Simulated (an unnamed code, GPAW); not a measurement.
# Cutoff, mesh and smearing for Si/Nb(110)

How do cutoff, mesh, smearing and the dipole layer change the work function of Si/Nb(110)?

Program: GPAW 26.7.0 and the unnamed code. Level of theory: unnamed-code plane waves; slab in vacuum with a dipole correction, relaxation; PAW set soft_1, in the first sound run; inputs show where later runs differ. Results are calculated unless marked as measured.

Most raw output is cut from this account.

**1. Set-up**

The cell holds 18 atoms: 16 Nb and 2 Si. Cell: a = 5.716 Å, b = 5.716 Å, c = 27.413 Å, α = 90.0°, β = 90.0°, γ = 70.5°. Vacuum lies along c.

**2. Relaxing the atoms**

The atoms are relaxed first, since the surface dipole, and with it the work function, follows the positions of the outer layers. The lowest 8 atoms are held at bulk positions and keep their forces.

input.yaml

```yaml
crystal:
  lattice:
    - [4.6669047558, -3.3, 0.0]
    - [4.6669047558, 3.3, 0.0]
    - [0.0, 0.0, 27.4128015891]
  atoms:
    - { symbol: Nb, position: [0.0, 0.0, 0.3283137614] }
    - { symbol: Nb, position: [0.25, 0.25, 0.4134364866] }
    - { symbol: Nb, position: [0.0, 0.0, 0.4985592119] }
    - { symbol: Nb, position: [0.25, 0.25, 0.5836819371] }
    - { symbol: Nb, position: [0.0, 0.5, 0.3283137614] }
    - { symbol: Nb, position: [0.25, 0.75, 0.4134364866] }
    - { symbol: Nb, position: [0.0, 0.5, 0.4985592119] }
    - { symbol: Nb, position: [0.25, 0.75, 0.5836819371] }
    - { symbol: Nb, position: [0.5, 0.0, 0.3283137614] }
    - { symbol: Nb, position: [0.75, 0.25, 0.4134364866] }
    - { symbol: Nb, position: [0.5, 0.0, 0.4985592119] }
    - { symbol: Nb, position: [0.75, 0.25, 0.5836819371] }
    - { symbol: Nb, position: [0.5, 0.5, 0.3283137614] }
    - { symbol: Nb, position: [0.75, 0.75, 0.4134364866] }
    - { symbol: Nb, position: [0.5, 0.5, 0.4985592119] }
    - { symbol: Nb, position: [0.75, 0.75, 0.5836819371] }
    - { symbol: Si, position: [0.42, 0.42, 0.6716862386] }
    - { symbol: Si, position: [0.92, 0.92, 0.6716862386] }
kpoints:
  mp_grid: { grid: [6, 6, 1] }
hamiltonian:
  xc: pbe
  pseudopotentials: { kind: paw, paw: { folder: soft_1 } }
scf:
  occupations: { method: fermi_dirac, width: 0.1 }
efield:
  axis: 3
  dipole_correction: true
  ramp_width: 0.05
relax:
  f_tol: 0.02
  max_steps: 60
  constraints: [{ sites: [0, 1, 4, 5, 8, 9, 12, 13] }]
output:
  write_potential: true
  write_density: true
  volumetric_format: npy
```

On the command line:

```bash
$ dft run input.yaml --threads 4 --pin off --max-ram 8192MiB --backend cpu --events-out ev --progress --plain --runs-dir out
```

Run time: 5.8 min. Hardware: 4 threads of Arm Neoverse V1, shared host; peak memory 2.6 GiB; 22 min of CPU time.

Relaxation path:

| step | energy less that of the first step (eV) | largest force component (eV/Å) |
| --- | --- | --- |
| 1 | 0.0000 | 1.5027 |
| 2 | -0.6759 | 0.9374 |
| 3 | -0.9948 | 0.3722 |
| 4 | -1.2171 | 0.2919 |
| 5 | -1.3459 | 0.1171 |
| 6 | -1.3814 | 0.1057 |
| 7 | -1.3856 | 0.0472 |
| 8 | -1.3862 | 0.0067 |
| 9 | -1.3862 | 0.0067 |

The run keeps the 4 symmetry operations that it works with, so distortions that break them were not tested.

The atoms that moved most (Å):

| atom | dx | dy | dz | length |
| --- | --- | --- | --- | --- |
| Si18 | 0.743 | 0.000 | -0.585 | 0.945 |
| Si17 | 0.743 | 0.000 | -0.585 | 0.945 |
| Nb16 | -0.002 | 0.000 | 0.130 | 0.130 |
| Nb4 | -0.002 | 0.000 | 0.130 | 0.130 |
| Nb12 | -0.002 | 0.000 | -0.067 | 0.067 |
| Nb8 | -0.002 | 0.000 | -0.067 | 0.067 |
| Nb7 | -0.001 | 0.000 | 0.028 | 0.028 |
| Nb11 | -0.001 | 0.000 | 0.028 | 0.028 |

Numbers from this step:

```yaml
free_energy: -74101.5064 eV
smearing_term_ts: 0.7563 eV
symmetry_operations: 4
upper_work_function: 4.687 eV
lower_work_function: 4.533 eV
dipole_along_the_normal: -0.02624 e·Å
dipole_field: -0.005623 V/Å
vacuum_level_above: 8.344 eV
vacuum_level_below: 8.190 eV
```

The electrostatic potential energy of an electron (with the applied field's), less the Fermi level, planar mean oscillates, so the rows of the table below give means over windows of 1 Å about each position, cut where the curve ends. Its maxima inside the range that stand out by 2 % of the span (Å: eV): 10.1: -1.12, 12.6: -1.06, 14.8: -1.20. Its minima: 9.0: -20.2, 11.3: -19.9, 13.7: -20.0, 16.0: -19.7.

Table of electrostatic potential energy of an electron (with the applied field's), less the Fermi level, planar mean by z; means over each step:

z (Å), electrostatic potential energy of an electron (with the applied field's), less the Fermi level, planar mean (eV) and a bar from the least value:
```
        0        4.6 ##############################
        1        4.5 ##############################
        2        4.5 ##############################
        3        4.5 ##############################
        4        4.5 ##############################
        5        4.5 ##############################
        6        4.4 ##############################
        7        3.7 #############################
        8       -3.1 ###################
        9      -17.4 
       10       -4.4 ##################
       11      -14.6 ####
       12       -8.9 ############
       13       -8.5 ############
       14      -14.9 ###
       15       -4.2 ##################
       16      -17.0 #
       17       -5.8 ################
       18       -2.3 ####################
       19        3.1 ############################
       20        4.6 ##############################
       21        4.7 ##############################
       22        4.7 ##############################
       23        4.7 ##############################
       24        4.7 ##############################
       25        4.7 ##############################
       26        4.7 ##############################
       27        4.7 ##############################
```

The valence density, planar mean oscillates, so the rows of the table below give means over windows of 2.28 Å about each position, cut where the curve ends. Its maxima inside the range that stand out by 2 % of the span (Å: e/Å³): 9.0: 1.29, 11.3: 1.28, 13.7: 1.29, 16.0: 1.28. Its minima: 10.1: 0.262, 12.6: 0.254, 14.8: 0.261.

Table of valence density, planar mean by z; means over each step:

z (Å), valence density, planar mean (e/Å³) and a bar:
```
     3.42       0.00 
     5.70       0.00 
     7.98       0.43 ##################
    10.26       0.71 ##############################
    12.54       0.70 #############################
    14.82       0.71 ##############################
    17.10       0.49 #####################
    19.38       0.04 #
    21.66       0.00 
    23.94       0.00
```

The relaxation lowered the energy of the cell by 1.39 eV.

**3. The slab's potential**

The work function is the vacuum plateau of the electrostatic potential less the Fermi level; a dipole layer lets the two faces have plateaus of their own.

This step: GPAW, PAW setups; slab in vacuum (GPAW 26.7.0).

run.py

```python
import json
import numpy as np
from ase import Atoms
from gpaw import GPAW, PW

slab = Atoms(
    ['Nb', 'Nb', 'Nb', 'Nb', 'Nb', 'Nb', 'Nb', 'Nb', 'Nb', 'Nb', 'Nb', 'Nb', 'Nb', 'Nb', 'Nb', 'Nb', 'Si', 'Si'],
    positions=[
        [0.00000, 0.00000, 9.00000],
        [2.33345, 0.00000, 11.33345],
        [-0.00093, 0.00000, 13.68443],
        [2.33096, -0.00000, 16.13041],
        [2.33345, 1.65000, 9.00000],
        [4.66690, 1.65000, 11.33345],
        [2.33229, 1.65000, 13.69448],
        [4.66496, 1.65000, 15.93383],
        [2.33345, -1.65000, 9.00000],
        [4.66690, -1.65000, 11.33345],
        [2.33229, -1.65000, 13.69448],
        [4.66496, -1.65000, 15.93383],
        [4.66690, 0.00000, 9.00000],
        [7.00036, 0.00000, 11.33345],
        [4.66597, -0.00000, 13.68443],
        [6.99787, 0.00000, 16.13041],
        [4.66298, -0.00000, 17.82796],
        [9.32989, 0.00000, 17.82796]],
    cell=[[4.6669, -3.3, 0.0], [4.6669, 3.3, 0.0], [0.0, 0.0, 27.4128]],
    pbc=[True, True, False])

slab.calc = GPAW(mode=PW(400), xc='PBE', kpts={'size': (6, 6, 1), 'gamma': True},
                 occupations={'name': 'fermi-dirac', 'width': 0.1}, nbands='200%',
                 convergence={'density': 1e-05}, maxiter=200,
                 poissonsolver={'dipolelayer': 'xy'},
                 symmetry={'tolerance': 1e-3}, txt='slab.txt')
result = {}
energy = slab.get_potential_energy()
fermi = slab.calc.get_fermi_level()
v = slab.calc.get_electrostatic_potential().mean((0, 1)) - fermi
n = slab.calc.get_pseudo_density().mean((0, 1))
L = slab.cell[2, 2]
z = np.arange(len(v)) * L / len(v)
low, high = slab.positions[:, 2].min(), slab.positions[:, 2].max()
below, above = np.interp([low - 6.8, high + 6.8], z, v)
slopes = [np.interp(x, z, np.gradient(v, z)) for x in (low - 6.8, high + 6.8)]
eps = np.array([[slab.calc.get_eigenvalues(k, s) for k in range(len(slab.calc.get_ibz_k_points()))]
                for s in range(slab.calc.get_number_of_spins())]) - fermi
top, bottom = eps[eps < 0].max(), eps[eps > 0].min()
dipole = slab.get_dipole_moment()[2]
print(f'energy {energy:.4f} eV, Fermi level {fermi:.4f} eV, dipole {dipole:.5f} e A')
print(f'potential 6.8 A off the faces, from the Fermi level: lower {below:.4f} eV, upper {above:.4f} eV')
print(f'slope of the potential there: lower {slopes[0]:.5f}, upper {slopes[1]:.5f} eV/A')
print(f'nearest levels on the mesh: {top:.4f} and {bottom:.4f} eV')
print('magnetic moment', round(slab.get_magnetic_moment(), 3))
result.update(energy=energy, fermi=fermi, dipole=dipole, below=below, above=above, slopes=slopes, edges=[top, bottom],
              z=z.tolist(), v=v.tolist(), n=n.tolist(), positions=slab.positions.tolist(),
              forces=slab.get_forces(apply_constraint=False).tolist(), moments=slab.get_magnetic_moments().tolist())
json.dump(result, open('result.json', 'w'))
```

On the command line:

```bash
$ OMP_NUM_THREADS=1 OPENBLAS_NUM_THREADS=1 python run.py
```

Numbers from this step:

| Property | Result |
| --- | --- |
| dipole along the normal | -0.02596 e·Å |
| levels nearest the Fermi level on the mesh | -0.008686, 0.008701 eV from the Fermi level |
| upper work function | 4.690 eV |
| lower work function | 4.537 eV |

The electrostatic potential energy of an electron (without an applied field's), less the Fermi level, planar mean oscillates, so the rows of the table below give means over windows of 2.36 Å about each position, cut where the curve ends. Its maxima inside the range that stand out by 2 % of the span (Å: eV): 10.2: -1.08, 12.5: -0.980, 14.9: -1.19, 17.1: -2.90. Its minima: 9.0: -25.2, 11.4: -25.0, 13.7: -25.0, 16.1: -24.3, 17.8: -6.33.

Electrostatic potential energy of an electron (without an applied field's), less the Fermi level, planar mean against z; means over each step:

| z (Å) | electrostatic potential energy of an electron (without an applied field's), less the Fermi level, planar mean (eV) |
| --- | --- |
| 1.18 | 4.54 |
| 3.54 | 4.54 |
| 5.90 | 4.38 |
| 8.26 | -8.87 |
| 10.62 | -11.4 |
| 12.98 | -11.3 |
| 15.34 | -11.3 |
| 17.70 | -3.63 |
| 20.06 | 4.43 |
| 22.42 | 4.69 |
| 24.78 | 4.69 |
| 27.14 | 4.68 |

The pseudo valence density, planar mean oscillates, so the rows of the table below give means over windows of 2.36 Å about each position, cut where the curve ends. Its maxima inside the range that stand out by 2 % of the span (Å: e/Å³): 9.0: 1.57, 11.4: 1.56, 13.7: 1.56, 16.1: 1.50. Its minima: 10.1: 0.269, 12.4: 0.257, 14.8: 0.264.

Table of pseudo valence density, planar mean by z; means over each step:

| z (Å) | pseudo valence density, planar mean (e/Å³) |
| --- | --- |
| 3.54 | 2.0e-5 |
| 5.90 | 0.00440 |
| 8.26 | 0.581 |
| 10.62 | 0.724 |
| 12.98 | 0.717 |
| 15.34 | 0.720 |
| 17.70 | 0.216 |
| 20.06 | 0.00985 |
| 22.42 | 1.8e-5 |

Force by atom:

| atom | x (eV/Å) | y (eV/Å) | z (eV/Å) | size |
| --- | --- | --- | --- | --- |
| Nb1 | 0.000 | 0.000 | 0.332 | 0.332 |
| Nb2 | 0.000 | 0.000 | -0.405 | 0.405 |
| Nb3 | 0.000 | 0.000 | -0.002 | 0.002 |
| Nb4 | 0.000 | 0.000 | -0.019 | 0.019 |
| Nb5 | 0.000 | 0.000 | 0.421 | 0.421 |
| Nb6 | 0.000 | 0.000 | -0.276 | 0.276 |
| Nb7 | 0.000 | 0.000 | 0.006 | 0.006 |
| Nb8 | 0.000 | 0.000 | -0.051 | 0.051 |
| Nb9 | 0.000 | 0.000 | 0.421 | 0.421 |
| Nb10 | 0.000 | 0.000 | -0.276 | 0.276 |
| Nb11 | 0.000 | 0.000 | 0.006 | 0.006 |
| Nb12 | 0.000 | 0.000 | -0.051 | 0.051 |
| Nb13 | 0.000 | 0.000 | 0.332 | 0.332 |
| Nb14 | 0.000 | 0.000 | -0.405 | 0.405 |
| Nb15 | 0.000 | 0.000 | -0.002 | 0.002 |
| Nb16 | 0.000 | 0.000 | -0.019 | 0.019 |
| Si17 | 0.000 | 0.000 | 0.001 | 0.001 |
| Si18 | 0.000 | 0.000 | 0.001 | 0.001 |

The potential is flat to 1.0e-4 eV/Å where it is read, so the vacuum is wide enough. The geometry is the other program's minimum; here the largest force on a free atom is 0.051 eV/Å.

**4. Cutoff 200**

The cutoff limits how sharply the smooth valence waves can vary, which tells mostly near the atoms.

run.py: that of step 3 with these lines changed.

```diff
@@ -29,3 +29,3 @@
 
-slab.calc = GPAW(mode=PW(400), xc='PBE', kpts={'size': (6, 6, 1), 'gamma': True},
+slab.calc = GPAW(mode=PW(200), xc='PBE', kpts={'size': (6, 6, 1), 'gamma': True},
                  occupations={'name': 'fermi-dirac', 'width': 0.1}, nbands='200%',
```

The run finished. A setting was moved off its sound value on purpose, so it serves as a test and not as the result.

The fault put into the input: a cutoff under that of the base run: the energy of the cell lies 7.4 eV from the base value (ecut = 200).

The two runs compared:

| quantity | this run | sound run | difference |
| --- | --- | --- | --- |
| dipole along the normal (e·Å) | -0.026604 | -0.025964 | -6.4e-4 |
| upper work function (eV) | 4.6956 | 4.6902 | 0.00541 |
| lower work function (eV) | 4.5408 | 4.5373 | 0.00347 |

**5. Cutoff 300**

run.py: that of step 4 with these lines changed.

```diff
@@ -29,3 +29,3 @@
 
-slab.calc = GPAW(mode=PW(200), xc='PBE', kpts={'size': (6, 6, 1), 'gamma': True},
+slab.calc = GPAW(mode=PW(300), xc='PBE', kpts={'size': (6, 6, 1), 'gamma': True},
                  occupations={'name': 'fermi-dirac', 'width': 0.1}, nbands='200%',
```

The run finished. A setting was moved off its sound value on purpose, so it serves as a test and not as the result.

The fault put into the input: a cutoff under that of the base run: the energy of the cell lies 1.2 eV from the base value (ecut = 300).

Side by side:

| quantity | this run | sound run | difference |
| --- | --- | --- | --- |
| dipole along the normal (e·Å) | -0.025566 | -0.025964 | 4.0e-4 |
| upper work function (eV) | 4.6909 | 4.6902 | 7.1e-4 |
| lower work function (eV) | 4.5405 | 4.5373 | 0.00320 |

**6. Cutoff 700: ecut = 700**

run.py: that of step 5 with these lines changed.

```diff
@@ -29,3 +29,3 @@
 
-slab.calc = GPAW(mode=PW(300), xc='PBE', kpts={'size': (6, 6, 1), 'gamma': True},
+slab.calc = GPAW(mode=PW(700), xc='PBE', kpts={'size': (6, 6, 1), 'gamma': True},
                  occupations={'name': 'fermi-dirac', 'width': 0.1}, nbands='200%',
```

Numbers from this step:

```yaml
dipole_along_the_normal: -0.02586 e·Å
levels_nearest_the_fermi_level_on_the_mesh: -0.008928, 0.008675 eV from the Fermi level
```

The electrostatic potential energy of an electron (without an applied field's), less the Fermi level, planar mean oscillates, so the rows of the table below give means over windows of 2.37 Å about each position, cut where the curve ends. Its maxima inside the range that stand out by 2 % of the span (Å: eV): 10.2: -1.10, 12.5: -0.994, 14.8: -1.17, 17.2: -2.89. Its minima: 9.0: -25.2, 11.3: -25.0, 13.7: -25.0, 16.1: -24.3, 17.8: -6.34.

The electrostatic potential energy of an electron (without an applied field's), less the Fermi level, planar mean by z; means over each step:

| z (Å) | electrostatic potential energy of an electron (without an applied field's), less the Fermi level, planar mean (eV) |
| --- | --- |
| 1.19 | 4.54 |
| 3.56 | 4.54 |
| 5.93 | 4.37 |
| 8.29 | -9.08 |
| 10.67 | -11.4 |
| 13.04 | -11.3 |
| 15.41 | -11.3 |
| 17.77 | -3.13 |
| 20.14 | 4.48 |
| 22.52 | 4.69 |
| 24.89 | 4.69 |
| 27.25 | 4.68 |

The pseudo valence density, planar mean oscillates, so the rows of the table below give means over windows of 2.28 Å about each position, cut where the curve ends. Its maxima inside the range that stand out by 2 % of the span (Å: e/Å³): 9.0: 1.57, 11.3: 1.53, 13.7: 1.56, 16.0: 1.50. Its minima: 10.1: 0.264, 12.6: 0.254, 14.8: 0.261.

Pseudo valence density, planar mean against z; means over each step:

z (Å), pseudo valence density, planar mean (e/Å³) and a bar:
```
     3.42       0.00 
     5.70       0.00 
     7.98       0.45 ###################
    10.26       0.71 ##############################
    12.54       0.69 #############################
    14.82       0.70 ##############################
    17.10       0.49 #####################
    19.38       0.04 ##
    21.66       0.00
```

Force by atom:

| atom | x (eV/Å) | y (eV/Å) | z (eV/Å) | size |
| --- | --- | --- | --- | --- |
| Nb1 | 0.000 | 0.000 | 0.332 | 0.332 |
| Nb2 | 0.000 | 0.000 | -0.405 | 0.405 |
| Nb3 | 0.000 | 0.000 | -0.002 | 0.002 |
| Nb4 | 0.000 | 0.000 | -0.020 | 0.020 |
| Nb5 | 0.000 | 0.000 | 0.421 | 0.421 |
| Nb6 | 0.000 | 0.000 | -0.276 | 0.276 |
| Nb7 | 0.000 | 0.000 | 0.004 | 0.004 |
| Nb8 | 0.000 | 0.000 | -0.054 | 0.054 |
| Nb9 | 0.000 | 0.000 | 0.421 | 0.421 |
| Nb10 | 0.000 | 0.000 | -0.276 | 0.276 |
| Nb11 | 0.000 | 0.000 | 0.004 | 0.004 |
| Nb12 | 0.000 | 0.000 | -0.054 | 0.054 |
| Nb13 | 0.000 | 0.000 | 0.332 | 0.332 |
| Nb14 | 0.000 | 0.000 | -0.405 | 0.405 |
| Nb15 | 0.000 | 0.000 | -0.002 | 0.002 |
| Nb16 | 0.000 | 0.000 | -0.020 | 0.020 |
| Si17 | 0.000 | 0.000 | -0.001 | 0.001 |
| Si18 | 0.000 | 0.000 | -0.001 | 0.001 |

The upper face's work function is 4.690 eV, against 4.690 eV in the first plane-wave PBE run at this geometry.

**7. K mesh 2×2**

The mesh in the plane samples the bands: a metal's Fermi level needs it dense, and band edges must lie on it.

run.py: that of step 6 with these lines changed.

```diff
@@ -29,3 +29,3 @@
 
-slab.calc = GPAW(mode=PW(700), xc='PBE', kpts={'size': (6, 6, 1), 'gamma': True},
+slab.calc = GPAW(mode=PW(400), xc='PBE', kpts={'size': (2, 2, 1), 'gamma': True},
                  occupations={'name': 'fermi-dirac', 'width': 0.1}, nbands='200%',
```

The run finished with changed settings (kpts = [2, 2]); it serves as a test.

The two runs compared:

| quantity | this run | sound run | difference |
| --- | --- | --- | --- |
| dipole along the normal (e·Å) | -0.011016 | -0.025964 | 0.0149 |
| upper work function (eV) | 4.6826 | 4.6902 | -0.00753 |
| lower work function (eV) | 4.6176 | 4.5373 | 0.0803 |

The two runs differ clearly in the lower work function: 4.62 eV against 4.54 eV.

**8. K mesh 4×4**

run.py: that of step 7 with these lines changed.

```diff
@@ -29,3 +29,3 @@
 
-slab.calc = GPAW(mode=PW(400), xc='PBE', kpts={'size': (2, 2, 1), 'gamma': True},
+slab.calc = GPAW(mode=PW(400), xc='PBE', kpts={'size': (4, 4, 1), 'gamma': True},
                  occupations={'name': 'fermi-dirac', 'width': 0.1}, nbands='200%',
```

The run finished with changed settings (kpts = [4, 4]); it serves as a test.

Side by side:

| quantity | this run | sound run | difference |
| --- | --- | --- | --- |
| dipole along the normal (e·Å) | -0.022379 | -0.025964 | 0.00359 |
| upper work function (eV) | 4.6729 | 4.6902 | -0.0172 |
| lower work function (eV) | 4.5412 | 4.5373 | 0.00386 |

The two runs differ clearly in the dipole along the normal: -0.0224 e·Å against -0.0260 e·Å.

**9. K mesh 9×9: kpts = [9, 9]**

run.py: that of step 8 with these lines changed.

```diff
@@ -29,3 +29,3 @@
 
-slab.calc = GPAW(mode=PW(400), xc='PBE', kpts={'size': (4, 4, 1), 'gamma': True},
+slab.calc = GPAW(mode=PW(400), xc='PBE', kpts={'size': (9, 9, 1), 'gamma': True},
                  occupations={'name': 'fermi-dirac', 'width': 0.1}, nbands='200%',
```

This step gave:

```yaml
dipole_along_the_normal: -0.02416 e·Å
levels_nearest_the_fermi_level_on_the_mesh: -3.09e-5, 8.05e-4 eV from the Fermi level
upper_work_function: 4.687 eV
lower_work_function: 4.545 eV
```

The electrostatic potential energy of an electron (without an applied field's), less the Fermi level, planar mean oscillates, so the rows of the table below give means over windows of 2.36 Å about each position, cut where the curve ends. Its maxima inside the range that stand out by 2 % of the span (Å: eV): 10.2: -1.07, 12.5: -0.978, 14.9: -1.19, 17.1: -2.90. Its minima: 9.0: -25.2, 11.4: -25.0, 13.7: -25.0, 16.1: -24.4, 17.8: -6.33.

The electrostatic potential energy of an electron (without an applied field's), less the Fermi level, planar mean by z; means over each step:

| z (Å) | electrostatic potential energy of an electron (without an applied field's), less the Fermi level, planar mean (eV) |
| --- | --- |
| 1.18 | 4.55 |
| 3.54 | 4.54 |
| 5.90 | 4.39 |
| 8.26 | -8.85 |
| 10.62 | -11.4 |
| 12.98 | -11.3 |
| 15.34 | -11.3 |
| 17.70 | -3.64 |
| 20.06 | 4.43 |
| 22.42 | 4.69 |
| 24.78 | 4.69 |
| 27.14 | 4.68 |

The upper face's work function is 4.687 eV, against 4.690 eV in the first plane-wave PBE run at this geometry.

(Part 1 of 2 ends here.)

[Logs are printed without paths, hosts, clocks, repeated set-up lines and the standing remarks that a program may print on its own settings, such as how far it seeks lower states.]

[Hosts, paths, dates, database ids (printed as entryN), source tags and the programs' standing remarks are cut or masked in the printed files.]
